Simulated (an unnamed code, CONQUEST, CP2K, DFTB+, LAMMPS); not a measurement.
# CP2K runs on free surface of aqueous Sr2+ and acetate, 4.6 mol of salt per kg of water at 360 K (102 atoms), part 2 of 2

Wanted: CP2K inputs and outputs for free surface of aqueous Sr2+ and acetate, 4.6 mol of salt per kg of water at 360 K (102 atoms), checked against a plane-wave reference.

Program: CP2K 2026.2; the method stands at each step. Banners, paths, timers and routine set-up lines are dropped from the logs unmarked, and long logs keep their key lines alone; longer cuts are marked.

So far. Step 2 (PBE, DZVP-MOLOPT-SR, 600/50 Ry, OT DIIS): Forces lie 13 % from the reference's. Step 3 (GFN1-xTB, OT DIIS): Against the first run (13 %), the force difference from the reference is 64 % (20 SCF steps against 35); the model has changed, so this is no error of the program alone.

### 4. PBE+D3, DZVP-MOLOPT-SR, 600/50 Ry, OT DIIS

Method: Kohn-Sham DFT, PBE+D3, GTH-PBE pseudopotentials, Gaussian and plane waves, DZVP-MOLOPT-SR-GTH, orbital transformation.

Input file input.inp:

```
&GLOBAL
  PROJECT cell
  RUN_TYPE ENERGY_FORCE
  PRINT_LEVEL LOW
&END GLOBAL
&FORCE_EVAL
  METHOD QS
  &DFT
    BASIS_SET_FILE_NAME BASIS_MOLOPT
    POTENTIAL_FILE_NAME GTH_POTENTIALS
    &MGRID
      CUTOFF 600
      REL_CUTOFF 50
      NGRIDS 5
    &END MGRID
    &QS
      EPS_DEFAULT 1.0E-12
    &END QS
    &SCF
      SCF_GUESS ATOMIC
      EPS_SCF 1.0E-06
      MAX_SCF 30
      &OT
        MINIMIZER DIIS
        PRECONDITIONER FULL_ALL
        ENERGY_GAP 0.001
      &END OT
      &OUTER_SCF
        EPS_SCF 1.0E-06
        MAX_SCF 8
      &END OUTER_SCF
      &PRINT
        &RESTART OFF
        &END RESTART
      &END PRINT
    &END SCF
    &XC
      &XC_FUNCTIONAL PBE
      &END XC_FUNCTIONAL
      &VDW_POTENTIAL
        POTENTIAL_TYPE PAIR_POTENTIAL
        &PAIR_POTENTIAL
          TYPE DFTD3
          PARAMETER_FILE_NAME dftd3.dat
          REFERENCE_FUNCTIONAL PBE
        &END PAIR_POTENTIAL
      &END VDW_POTENTIAL
    &END XC
    &PRINT
      &MULLIKEN ON
      &END MULLIKEN
      &HIRSHFELD ON
        SHAPE_FUNCTION DENSITY
      &END HIRSHFELD
      &MO_CUBES
        NHOMO 1
        NLUMO 4
        WRITE_CUBE F
      &END MO_CUBES
    &END PRINT
  &END DFT
  &SUBSYS
    &CELL
      A 10.02244 0.00000 0.00000
      B 0.00000 10.02244 0.00000
      C 0.00000 0.00000 21.41834
    &END CELL
    &COORD
      SCALED
      C 0.73100 0.64711 0.32544
      C 0.77280 0.58335 0.38700
      O 0.76293 0.45858 0.39281
      O 0.83439 0.66163 0.42332
      H 0.75384 0.75937 0.33280
      H 0.62348 0.61930 0.31835
      H 0.80025 0.61394 0.28849
      C 0.88108 0.89516 0.62844
      C 0.93585 0.93841 0.56554
      O 0.91264 0.05455 0.54824
      O 0.01054 0.85534 0.53901
      H 0.93057 0.79311 0.63816
      H 0.76938 0.89832 0.62822
      H 0.92632 0.96415 0.65907
      C 0.32424 0.11861 0.32358
      C 0.40926 0.05183 0.37267
      O 0.35862 0.95740 0.40068
      O 0.51083 0.11385 0.39200
      H 0.37392 0.19899 0.29604
      H 0.24374 0.17096 0.34752
[... 78 atom lines left out ...]
      H 0.18498 0.91699 0.52893
      H 0.26753 0.82251 0.57758
      Sr 0.49198 0.98342 0.49814
      Sr 0.04773 0.65262 0.48179
    &END COORD
    &KIND C
      BASIS_SET DZVP-MOLOPT-SR-GTH-q4
      POTENTIAL GTH-PBE-q4
    &END KIND
    &KIND O
      BASIS_SET DZVP-MOLOPT-SR-GTH-q6
      POTENTIAL GTH-PBE-q6
    &END KIND
    &KIND H
      BASIS_SET DZVP-MOLOPT-SR-GTH-q1
      POTENTIAL GTH-PBE-q1
    &END KIND
    &KIND Sr
      BASIS_SET DZVP-MOLOPT-SR-GTH-q10
      POTENTIAL GTH-PBE-q10
    &END KIND
  &END SUBSYS
  &PRINT
    &FORCES ON
    &END FORCES
  &END PRINT
&END FORCE_EVAL
```

Started as:

```sh
$ OMP_NUM_THREADS=2 cp2k.psmp -i input.inp > output.txt
```

Numbers of over 12 decimals in the logs are rounded to 6 here.

The program printed:

```text
CP2K| version string:                                       CP2K version 2026.2
 CP2K| Input file name                                                 input.inp
 GLOBAL| Basis set file name                                        BASIS_MOLOPT
 GLOBAL| Potential file name                                      GTH_POTENTIALS
[... lines left out ...]
 Number of electrons:                                                        304
[... lines left out ...]
  Step     Update method    Convergence         Total energy    Change
[... lines left out ...]
  Total energy:                                              -656.409853
[... lines left out ...]
  Step     Update method    Convergence         Total energy    Change
[... lines left out ...]
  *** SCF run converged in     5 steps ***
[... lines left out ...]
  Total energy:                                              -656.410007
[... lines left out ...]
  outer SCF loop converged in   2 iterations or   35 steps
[... lines left out ...]
 Fermi Energy [eV] :   -3.782744
[... lines left out ...]
  Lowest Eigenvalues of the unoccupied subspace spin            1
 OT| Eigensolver reached convergence in 143 iterations
       0.03054610      0.03472072      0.05401989      0.05488488
 HOMO - LUMO gap [eV] :    4.613946
 ENERGY| Total FORCE_EVAL ( QS ) energy [hartree]           -656.410007
 FORCES| Atomic forces [hartree/bohr]
 FORCES|   Atom     x               y               z               |f|
 FORCES|      1 -4.39320781E-03  2.67977362E-02  1.83748847E-02   3.27880363E-02
 FORCES|      2  1.82312321E-02  2.80757333E-02 -4.56280748E-02   5.65910402E-02
 FORCES|      3 -1.18414142E-02 -1.11502587E-02 -7.91681055E-03   1.80893131E-02
[...]
FORCES|    101  7.23086979E-03  4.07996947E-04  8.31288946E-03   1.10252470E-02
 FORCES|    102  2.27031437E-02 -1.77690062E-02 -5.45616812E-03   2.93417805E-02
 FORCES| Sum     9.93207850E-04  7.35326935E-03  9.38168365E-04
 FORCES| Total atomic force                                       7.47911705E-03
```

Against the reference:

- r.m.s. force component: 0.7581 eV/Å
- r.m.s. difference of force components: 91.87 meV/Å
- longest difference of force vectors: 474.8 meV/Å
- force difference over r.m.s. force: 12.64 %
- slope of forces against the reference's: 1.036
- correlation of force components: 0.9932
- gap (highest filled to lowest empty level): 4.614 eV
- gap difference: 0.2783 eV

Against the first run (13 %), the force difference from the reference is 13 %; the model has changed, so this is no error of the program alone.

### 5. The ladder

Differences are against the plane-wave reference, forces as r.m.s. over components; share is that over the reference's r.m.s. force, slope the least-squares factor from reference forces to these. Total energies of different programs have different zeros and aren't compared.

```tsv
run	Δ force, r.m.s. (meV/Å)	share (%)	slope	Δ gap (eV)	cores	CPU time	memory (GiB)
reference	-	-	-	-	4	48 s	2.1
CP2K PBE, DZVP-MOLOPT-SR, 600/50 Ry, OT DIIS	92.2	12.7	1.036	0.278	2	-	-
CP2K GFN1-xTB, OT DIIS	464	63.9	0.933	-	1	-	-
CP2K PBE+D3, DZVP-MOLOPT-SR, 600/50 Ry, OT DIIS	91.9	12.6	1.036	0.278	2	-	-
```

CPU time is summed over cores on a shared host, where runs went side by side, so it is rough. Memory under MPI is the largest rank's times the ranks.

Mean charges by element (e), by run and scheme:

```tsv
run	scheme	C	O	H	Sr
reference	Löwdin	+0.04	-0.67	+0.35	+1.76
CP2K PBE, DZVP-MOLOPT-SR, 600/50 Ry, OT DIIS	Mulliken	0.00	-0.34	+0.13	+1.38
CP2K PBE, DZVP-MOLOPT-SR, 600/50 Ry, OT DIIS	Hirshfeld	+0.04	-0.24	+0.11	+0.50
CP2K GFN1-xTB, OT DIIS	Mulliken	+0.23	-0.68	+0.29	+1.19
CP2K PBE+D3, DZVP-MOLOPT-SR, 600/50 Ry, OT DIIS	Mulliken	0.00	-0.34	+0.13	+1.38
CP2K PBE+D3, DZVP-MOLOPT-SR, 600/50 Ry, OT DIIS	Hirshfeld	+0.04	-0.24	+0.11	+0.50
```

The reference's Löwdin charges lack the electrons that the projection spills, 0.035 e an atom on average.

### 6. What came out

```json
{
 "nearest in forces": "a tie at 13 % of 2 runs: CP2K PBE, DZVP-MOLOPT-SR, 600/50 Ry, OT DIIS; CP2K PBE+D3, DZVP-MOLOPT-SR, 600/50 Ry, OT DIIS"
}
```

What this shows: The PBE run in local orbitals differs by 13 % (CP2K PBE, DZVP-MOLOPT-SR, 600/50 Ry, OT DIIS); basis, grid and potentials can all enter. Tight binding differs by 64 % (CP2K GFN1-xTB, OT DIIS); it is another model, with fitted parameters of its own, and the xTB methods hold dispersion. Rows with another functional or a dispersion term differ by 13 % (CP2K PBE+D3, DZVP-MOLOPT-SR, 600/50 Ry, OT DIIS), which mixes the change of model with differences of basis and potentials. At the same functional, the gap of CP2K PBE, DZVP-MOLOPT-SR, 600/50 Ry, OT DIIS lies 0.28 eV above the reference's 4.34 eV. Charges hang on model, scheme and program or settings: among these rows the mean for Sr runs from +0.50 to +1.76 e. Periodic xTB results under one method name differ between programs and library versions. The network of contacts between molecules at the start is that of the classical potential that made the cell, and needn't be the one that DFT or experiment would give. The concentration wasn't checked against solubility and may exceed it. The reference's PBE has no dispersion term, which matters for the binding between molecules or layers. The electronic-structure runs sample only Γ, in a cell whose shortest periodic width is 10 Å.

[Also dropped from logs without a mark: logging warnings of Python, and SIESTA's first energy breakdown and zero terms.]

[Logs are printed without paths, hosts, clocks, repeated set-up lines and the standing remarks that a program may print on its own settings, such as how far it seeks lower states.]

[Hosts, paths, dates, database ids (printed as entryN), source tags and the programs' standing remarks are cut or masked in the printed files.]
